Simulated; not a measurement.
K2Li, from a guessed structure to a relaxed one. It takes space group R-3m (No. 166, trigonal). The conventional cell has a = 4.247 Å, b = 4.247 Å, c = 30.413 Å, α = 90.00°, β = 90.00°, γ = 120.00°. Nearest to K lie 3 Li at 3.95 Å and 6 K at 4.25 Å. Li has 6 K at 3.95 Å nearest. Farther neighbours are not listed. The calculation used DFT, PBEsol, plane-wave PAW, files of the set soft_1, scalar-relativistic, no spin, cell and ions relaxed at zero pressure; PAW set soft_1, with cutoff 420 eV, 7×7×7 k-mesh, Fermi-Dirac occupations, smearing width 0.05 eV, PAW set soft 1. The space group, relaxed is R-3m. The conventional cell is a = 4.247, b = 4.247, c = 30.413 Å; α = 90.0°, β = 90.0°, γ = 120.0° and the volume per atom is 52.79 Å³ (guess 56.65). It took 1 run, 5.2 s in all on 4 threads of Arm Neoverse V1, shared host (the runs of this entry). K2Li relaxes to R-3m with a = 4.247, b = 4.247 and c = 30.413 Å. The guessed volume was 7 % too large.

```xyz
3
Lattice="2.1235 1.2260 10.1378 -2.1235 1.2260 10.1378 0.0000 -2.4520 10.1378" Properties=species:S:1:pos:R:3 pbc="T T T"
K     0.0000    0.0000   23.3721
K     0.0000    0.0000    7.0413
Li    0.0000    0.0000    0.0000
```

[Logs are printed without paths, hosts, clocks, repeated set-up lines and the standing remarks that a program may print on its own settings, such as how far it seeks lower states.]

[Hosts, paths, dates, database ids (printed as entryN), source tags and the programs' standing remarks are cut or masked in the printed files.]
